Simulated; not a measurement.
**HfTe2 monolayer (1T) under uniaxial strain along a, the zigzag direction, with the width clamped**

Wanted: the shifts of the zone-centre modes of HfTe2 monolayer (1T) with strain.

Calculated with an electronic-structure code; DFT PBEsol, scalar-relativistic, plane waves, PAW; PAW set soft_1.

This is a report of a sequence of runs, with most program output left out.

## 1. The starting structure

The cell holds 3 atoms: 1 Hf and 2 Te. Cell: a = 3.950 Å, b = 3.950 Å, c = 30.424 Å, α = 90.0°, β = 90.0°, γ = 120.0°. Vacuum lies along c. The height across the vacuum is the one that the program set for its solve, not the one typed.

## 2. A rough relaxation first

The start is far from rest, so a relaxation with loose tolerances brings it close first. The program lengthens the typed cell of 20.0 Å along the normal to 30.4 Å, as its cut-off of the electrostatics needs, and moves no atom.

Contents of input.yaml:

```yaml
crystal:
  lattice:
    - [3.95, 0.0, 0.0]
    - [-1.975, 3.4208, 0.0]
    - [0.0, 0.0, 20.0]
  atoms:
    - { symbol: Hf, position: [0.0, 0.0, 0.5] }
    - { symbol: Te, position: [0.333333, 0.666667, 0.5828] }
    - { symbol: Te, position: [0.666667, 0.333333, 0.4172] }
  periodic: [true, true, false]
kpoints:
  mp_grid: { grid: [6, 6, 1] }
hamiltonian:
  xc: pbesol
  pseudopotentials: { kind: paw, paw: { folder: soft_1 }, xc_functional: pbe }
scf:
  occupations: { method: gaussian, width: 0.1 }
output:
  forces: true
  stress: true
  eigenvalues: true
relax:
  adjacent_minimum: "off"
  f_tol: 0.05
  max_steps: 80
  cell: { stress_2d_tol: 0.02 }
```

Run with:

```sh
$ dft run input.yaml --threads 4 --pin off --max-ram 16384MiB --backend cpu --events-out ev --progress --plain --runs-dir out
```

Wall time 14 s (4 threads of Arm Neoverse V1, shared host); peak memory 0.77 GiB.

The steps of the relaxation:

| step | energy less that of the first step (eV) | largest force component (eV/Å) | volume (Å³) |
| --- | --- | --- | --- |
| 1 | 0.0000 | 0.9038 | 411.09 |
| 2 | -0.0034 | 0.8536 | 408.51 |
| 3 | -0.0928 | 0.0472 | 404.00 |
| 4 | -0.0948 | 0.0143 | 400.73 |
| 5 | -0.0950 | 0.0019 | 399.64 |
| 6* | -0.0944 | 0.0021 | 399.64 |

Relaxation steps marked * repeat the geometry before them on a plane-wave basis chosen anew for their cell, so energy and pressure can jump there.

Forces are held to the 12 operations that the run works with; a distortion that breaks them can't arise in this run.

| cell as run | before | after | change |
| --- | --- | --- | --- |
| a (Å) | 3.950 | 3.895 | -1.4 % |
| b (Å) | 3.950 | 3.895 | -1.4 % |

The atoms that moved most (Å, along periodic axes as changes of fractional coordinates times the final cell, across vacuum about the mean position):

| atom | dx | dy | dz | length |
| --- | --- | --- | --- | --- |
| Te2 | 0.000 | 0.000 | 0.116 | 0.116 |
| Te3 | 0.000 | 0.000 | -0.116 | 0.116 |

The relaxed structure:

```
Hf Te
1.0
     3.89458    0.00000    0.00000
    -1.94729    3.37281    0.00000
     0.00000    0.00000   30.42400
Hf Te
1 2
Direct
  0.00000 0.00000 0.32869
  0.33333 0.66667 0.38693
  0.66667 0.33333 0.27044
```

This step gave:

* gap on the k-mesh: 0 eV
* area per atom: 4.379 Å²

The relaxation ends with a largest force component of 0.0021 eV/Å.

## 3. Relaxation

The cell and atoms are relaxed, since residual forces and stress would shift the frequencies.

Contents of input.yaml:

```yaml
crystal:
  lattice:
    - [3.8945834313, 0.0, 0.0]
    - [-1.9472917157, 3.3728081887, 0.0]
    - [0.0, 0.0, 30.424]
  atoms:
    - { symbol: Hf, position: [0.0, 0.0, 0.328687878] }
    - { symbol: Te, position: [0.3333333333, 0.6666666667, 0.3869332249] }
    - { symbol: Te, position: [0.6666666667, 0.3333333333, 0.2704425311] }
  periodic: [true, true, false]
kpoints:
  mp_grid: { grid: [12, 12, 1] }
hamiltonian:
  xc: pbesol
  pseudopotentials: { kind: paw, paw: { folder: soft_1 }, xc_functional: pbe }
scf:
  occupations: { method: gaussian, width: 0.1 }
output:
  forces: true
  stress: true
  eigenvalues: true
  write_density: true
  write_potential: true
  elf: true
  volumetric_format: npy
relax:
  adjacent_minimum: "off"
  f_tol: 0.005
  max_steps: 80
  cell: { stress_2d_tol: 0.02 }
```

Elapsed: 30 s, on 4 threads; peak memory 0.85 GiB; 1.9 min of CPU time.

The steps of the relaxation:

| step | energy less that of the first step (eV) | largest force component (eV/Å) | volume (Å³) |
| --- | --- | --- | --- |
| 1 | 0.0000 | 0.0312 | 399.64 |
| 2 | -0.0006 | 0.0690 | 396.98 |
| 3 | -0.0011 | 0.0140 | 396.99 |
| 4 | -0.0012 | 0.0002 | 396.36 |
| 5* | -0.0010 | 0.0002 | 396.36 |

Relaxation steps marked * repeat the geometry before them on a plane-wave basis chosen anew for their cell, so energy and pressure can jump there.

The run keeps the 12 symmetry operations that it works with, so distortions that break them were not tested.

| cell as run | before | after | change |
| --- | --- | --- | --- |
| a (Å) | 3.895 | 3.879 | -0.4 % |
| b (Å) | 3.895 | 3.879 | -0.4 % |

The atoms that moved most (Å, along periodic axes as changes of fractional coordinates times the final cell, across vacuum about the mean position):

| atom | dx | dy | dz | length |
| --- | --- | --- | --- | --- |
| Te2 | 0.000 | 0.000 | 0.011 | 0.011 |
| Te3 | 0.000 | 0.000 | -0.011 | 0.011 |

Final coordinates:

```
Hf Te
1.0
     3.87858    0.00000    0.00000
    -1.93929    3.35895    0.00000
     0.00000    0.00000   30.42400
Hf Te
1 2
Direct
  0.00000 0.00000 0.32869
  0.33333 0.66667 0.38728
  0.66667 0.33333 0.27009
```

Numbers from this step:

| Property | Result |
| --- | --- |
| area per atom | 4.343 Å² |

Valence density in the ac plane at fractional y = 0.000, with atoms of Hf within 0.2 Å of it. It is the smooth field of the valence electrons, not physical close to the nuclei.

Ten steps, logarithmic in the rise over the least value, from '_' (0 e/Å³) to '@' (17 e/Å³), each cell a mean:
```
____________________________
____________________________
____________________________
____________________________
____________________________
____________________________
____________________________
____________________________
____________________________
____________________________
____________________________
____________________________
____________________________
____________________________
____......::::::::......____
@@%%++--............::--**%%
@@%%**--::..........::--##@@
____......::::::::........__
____________________________
____________________________
____________________________
____________________________
____________________________
____________________________
```
Columns run along a (3.9 Å), rows up along c (30.4 Å). Atoms in or near the plane, at fractional coordinates: Hf at (0.00, 0.33).

ELF in the ac plane at fractional y = 0.000, with atoms of Hf within 0.2 Å of it. It is the smooth field of the valence electrons, not physical close to the nuclei.

Ten even steps from '_' (0.00) to '@' (0.64), each cell a mean:
```
____________________________
____________________________
____________________________
____________________________
____________________________
____________________________
____________________________
____________________________
____________________________
____________________________
____________________________
____________________________
____________________________
______::==**%%%%##**--..____
..::==##@@@@@@@@@@@@@@**--..
%%%%**====**######++==++##%%
@@%%##====++####**++==++%%@@
..::==##@@@@@@@@@@@@@@**--..
____..::++##%%%%%%**==::____
____________....____________
____________________________
____________________________
____________________________
____________________________
```
Columns run along a (3.9 Å), rows up along c (30.4 Å). Atoms in or near the plane, at fractional coordinates: Hf at (0.00, 0.33).

Electrostatic potential energy in the ac plane at fractional y = 0.000, with atoms of Hf within 0.2 Å of it. With pseudopotentials it is smooth inside the atoms' cores, unlike the true potential.

Values in eV, 24 rows by 14 columns, each cell a mean:
```
  0   0   0   0   0   0   0   0   0   0   0   0   0   0
  0   0   0   0   0   0   0   0   0   0   0   0   0   0
  0   0   0   0   0   0   0   0   0   0   0   0   0   0
  0   0   0   0   0   0   0   0   0   0   0   0   0   0
  0   0   0   0   0   0   0   0   0   0   0   0   0   0
  0   0   0   0   0   0   0   0   0   0   0   0   0   0
  0   0   0   0   0   0   0   0   0   0   0   0   0   0
  0   0   0   0   0   0   0   0   0   0   0   0   0   0
  0   0   0   0   0   0   0   0   0   0   0   0   0   0
  0   0   0   0   0   0   0   0   0   0   0   0   0   0
  0   0   0   0   0   0   0   0   0   0   0   0   0   0
  0   0   0   0   0   0   0   0   0   0   0   0   0   0
  0   0   0   0   0   0   0   0   0   0   0   0   0   0
  0   0   0  -1  -1  -1  -1  -2  -1  -1  -1   0   0   0
 -3  -2  -3  -3  -5  -7  -9 -10  -8  -6  -4  -3  -2  -2
-16 -15 -14 -13  -9  -6  -5  -4  -5  -6 -10 -13 -15 -15
-16 -16 -15 -13  -9  -6  -4  -4  -5  -7 -11 -14 -15 -16
 -3  -3  -3  -3  -5  -7  -9 -10  -9  -6  -4  -3  -3  -3
  0   0   0  -1  -1  -1  -2  -2  -2  -1  -1  -1   0   0
  0   0   0   0   0   0   0   0   0   0   0   0   0   0
  0   0   0   0   0   0   0   0   0   0   0   0   0   0
  0   0   0   0   0   0   0   0   0   0   0   0   0   0
  0   0   0   0   0   0   0   0   0   0   0   0   0   0
  0   0   0   0   0   0   0   0   0   0   0   0   0   0
```
Columns run along a (3.9 Å; values clipped at the 3rd and 97th percentile), rows up along c (30.4 Å). Atoms in or near the plane, at fractional coordinates: Hf at (0.00, 0.33).

## 4. Tight relaxation

Phonons need small forces and stress, so the relaxation is finished with tight tolerances on 12×12×1 k points.

input.yaml, the sections that differ from step 3:

```yaml
crystal:
  lattice:
    - [3.8785781719, 0.0, 0.0]
    - [-1.939289086, 3.3589472274, 0.0]
    - [0.0, 0.0, 30.424]
  atoms:
    - { symbol: Hf, position: [0.0, 0.0, 0.328687878] }
    - { symbol: Te, position: [0.3333333333, 0.6666666667, 0.3872831762] }
    - { symbol: Te, position: [0.6666666667, 0.3333333333, 0.2700925798] }
  periodic: [true, true, false]
scf:
  occupations: { method: methfessel_paxton, width: 0.2 }
output:
  forces: true
  stress: true
  eigenvalues: true
relax:
  adjacent_minimum: "off"
  f_tol: 0.001
  max_steps: 60
  cell: { stress_2d_tol: 0.002 }
# kpoints, hamiltonian: as in step 3
```

The job ended after 33 s (4 threads; peak memory 0.86 GiB).

Little changed from the start: no atom moved by 0.005 Å and no cell edge by 0.1 %.

This step gave:

| Item | Value |
| --- | --- |
| area per atom | 4.346 Å² |

The largest force component left is 0.0058 meV/Å, within the tolerances set.

## 5. Zone-centre response at rest

The force constants come from the linear response of the density to a displacement.

The modes at rest are the reference of the series.

input.yaml, the sections that differ from step 4:

```yaml
crystal:
  lattice:
    - [3.8802843735, 0.0, 0.0]
    - [-1.9401421868, 3.3604248414, 0.0]
    - [0.0, 0.0, 30.424]
  atoms:
    - { symbol: Hf, position: [0.0, 0.0, 0.328687878] }
    - { symbol: Te, position: [0.3333333333, 0.6666666667, 0.3872389962] }
    - { symbol: Te, position: [0.6666666667, 0.3333333333, 0.2701367598] }
  periodic: [true, true, false]
output:
  eigenvalues: true
phonons:
  method: dfpt
# kpoints, hamiltonian, scf: as in step 4
# relax: removed
```

Run time: 2.3 min. Hardware: 4 threads; peak memory 2.1 GiB.

Numbers from this step:

| Quantity | Value |
| --- | --- |
| sum-rule residual before enforcement | 9.55e-5 eV/Å² |
| point group | -3m |
| highest optical mode at the zone centre (no LO-TO term) | 182.1 cm⁻¹ |
| lowest optical zone-centre mode | 101.0 cm⁻¹ |

Patterns of degenerate modes are one choice out of their space. Modes at Γ, with each element's share of the kinetic energy:

| mode | frequency (cm⁻¹) | symmetry | Hf % | Te % |
| --- | --- | --- | --- | --- |
| 1 | 0.0 | acoustic | 41 | 59 |
| 2 | 0.0 | acoustic | 41 | 59 |
| 3 | 0.0 | acoustic | 41 | 59 |
| 4 | 101.0 | Eg | 0 | 100 |
| 5 | 101.0 | Eg | 0 | 100 |
| 6 | 102.2 | Eu | 59 | 41 |
| 7 | 102.2 | Eu | 59 | 41 |
| 8 | 142.6 | A1g | 0 | 100 |
| 9 | 182.1 | A2u | 59 | 41 |

Displacements in mode 5 (101.0 cm⁻¹), the largest set to 1:
```
Hf1  0.00  0.00  0.00
Te2  0.05 -1.00  0.00
Te3 -0.05  1.00  0.00
```

Displacements in mode 9 (182.1 cm⁻¹), the largest set to 1:
```
Hf1  0.00  0.00  1.00
Te2  0.00  0.00 -0.70
Te3  0.00  0.00 -0.70
```

Before it was imposed, the acoustic sum rule was missed by 9.5e-5 eV/Å². Small misses are needed for a sound result but don't prove that mesh and cutoff are converged. The lowest optical mode is real, 101 cm⁻¹.

## 6. Relaxation of a member: uniaxial strain of +5 % along a, the zigzag direction, with the width clamped

The cell takes a uniaxial strain of +5 % along a, the zigzag direction, with the width clamped. The cell is held, and the atoms relax in it.

input.yaml, the sections that differ from step 5:

```yaml
crystal:
  lattice:
    - [4.074298592, 0.0, 0.0]
    - [-2.037149296, 3.3604248414, 0.0]
    - [0.0, 0.0, 30.424]
  atoms:
    - { symbol: Hf, position: [0.0, 0.0, 0.328687878] }
    - { symbol: Te, position: [0.3371195047, 0.6742390093, 0.3860276759] }
    - { symbol: Te, position: [0.6628804953, 0.3257609907, 0.2713480801] }
  periodic: [true, true, false]
output:
  forces: true
  stress: true
  eigenvalues: true
relax:
  adjacent_minimum: "off"
  f_tol: 0.001
  max_steps: 60
# kpoints, hamiltonian, scf: as in step 5
# phonons: removed
```

The job ended after 47 s (4 threads; peak memory 1 GiB; 3.1 min of CPU time).

Step by step:

| step | energy less that of the first step (eV) | largest force component (eV/Å) |
| --- | --- | --- |
| 1 | 0.0000 | 0.0775 |
| 2 | 0.0014 | 0.1374 |
| 3 | -0.0009 | 0.0036 |
| 4 | -0.0009 | 0.0002 |

Relaxation step 2 was tried and not accepted.

Forces are held to the 4 operations that the run works with; a distortion that breaks them can't arise in this run.

The atoms that moved most (Å):

| atom | dx | dy | dz | length |
| --- | --- | --- | --- | --- |
| Te2 | 0.000 | 0.006 | -0.009 | 0.011 |
| Te3 | 0.000 | -0.006 | 0.009 | 0.011 |

Final coordinates:

```cif
data_structure
_symmetry_space_group_name_H-M 'P 1'
_symmetry_Int_Tables_number 1
_cell_length_a 4.0743
_cell_length_b 3.9297
_cell_length_c 30.4240
_cell_angle_alpha 90.000
_cell_angle_beta 90.000
_cell_angle_gamma 121.225
_cell_volume 416.55
loop_
_atom_site_label
_atom_site_type_symbol
_atom_site_fract_x
_atom_site_fract_y
_atom_site_fract_z
_atom_site_occupancy
Hf1 Hf 0.00000 0.00000 0.32869 1
Te2 Te 0.33802 0.67603 0.38573 1
Te3 Te 0.66198 0.32397 0.27165 1
```

Numbers from this step:

```
area per atom : 4.564 Å²
```

The largest force component left is 0.24 meV/Å.

## 7. Modes of this member: uniaxial strain of +5 % along a, the zigzag direction, with the width clamped

The zone-centre modes follow for uniaxial strain of +5 % along a, the zigzag direction, with the width clamped.

input.yaml, the sections that differ from step 6:

```yaml
crystal:
  lattice:
    - [4.074298592, 0.0, 0.0]
    - [-2.037149296, 3.3604248414, 0.0]
    - [0.0, 0.0, 30.424]
  atoms:
    - { symbol: Hf, position: [0.0, 0.0, 0.328687878] }
    - { symbol: Te, position: [0.338015225, 0.67603045, 0.385729699] }
    - { symbol: Te, position: [0.661984775, 0.32396955, 0.271646057] }
  periodic: [true, true, false]
output:
  eigenvalues: true
phonons:
  method: dfpt
# kpoints, hamiltonian, scf: as in step 6
# relax: removed
```

The job ended after 3.3 min (4 threads; peak memory 2.3 GiB; 13 min of CPU time).

Numbers from this step:

- sum-rule residual before enforcement: 2.73e-4 eV/Å²
- point group: 2/m
- highest optical mode at the zone centre (no LO-TO term): 175.3 cm⁻¹
- lowest optical zone-centre mode: 91.04 cm⁻¹

Patterns of degenerate modes are one choice out of their space. Modes at Γ, with each element's share of the kinetic energy:

| mode | frequency (cm⁻¹) | symmetry | Hf % | Te % |
| --- | --- | --- | --- | --- |
| 1 | 0.0 | acoustic | 41 | 59 |
| 2 | 0.0 | acoustic | 41 | 59 |
| 3 | 0.0 | acoustic | 41 | 59 |
| 4 | 91.0 | Bu | 59 | 41 |
| 5 | 96.7 | Au | 59 | 41 |
| 6 | 101.0 | Bg | 0 | 100 |
| 7 | 101.8 | Ag | 0 | 100 |
| 8 | 137.3 | Ag | 0 | 100 |
| 9 | 175.3 | Bu | 59 | 41 |

Displacements in mode 4 (91.0 cm⁻¹), the largest set to 1:
```
Hf1  0.00  1.00 -0.09
Te2  0.00 -0.70  0.06
Te3  0.00 -0.70  0.06
```

Displacements in mode 5 (96.7 cm⁻¹), the largest set to 1:
```
Hf1  1.00  0.00  0.00
Te2 -0.70  0.00  0.00
Te3 -0.70  0.00  0.00
```

The lowest optical mode is real, 91.0 cm⁻¹, and the highest lies at 175.3 cm⁻¹.

For the highest optical mode at the zone centre (no LO-TO term), step 5 gave 182 cm⁻¹; this run, with strain 5 %, gives 175 cm⁻¹ (-4 %).

## 8. Relaxation of a member: uniaxial strain of -3 % along a, the zigzag direction, with the width clamped

The cell takes a uniaxial strain of -3 % along a, the zigzag direction, with the width clamped. The cell is held, and the atoms relax in it.

input.yaml, the sections that differ from step 7:

```yaml
crystal:
  lattice:
    - [3.7638758424, 0.0, 0.0]
    - [-1.8819379212, 3.3604248414, 0.0]
    - [0.0, 0.0, 30.424]
  atoms:
    - { symbol: Hf, position: [0.0, 0.0, 0.328687878] }
    - { symbol: Te, position: [0.3313464876, 0.6626929752, 0.3877928662] }
    - { symbol: Te, position: [0.6686535124, 0.3373070248, 0.2695828898] }
  periodic: [true, true, false]
output:
  forces: true
  stress: true
  eigenvalues: true
relax:
  adjacent_minimum: "off"
  f_tol: 0.001
  max_steps: 60
# kpoints, hamiltonian, scf: as in step 7
# phonons: removed
```

Run time: 49 s. Hardware: 4 threads; peak memory 0.97 GiB; 3.2 min of CPU time.

(Part 1 of 2 ends here.)

[Logs are printed without paths, hosts, clocks, repeated set-up lines and the standing remarks that a program may print on its own settings, such as how far it seeks lower states.]

[Hosts, paths, dates, database ids (printed as entryN), source tags and the programs' standing remarks are cut or masked in the printed files.]
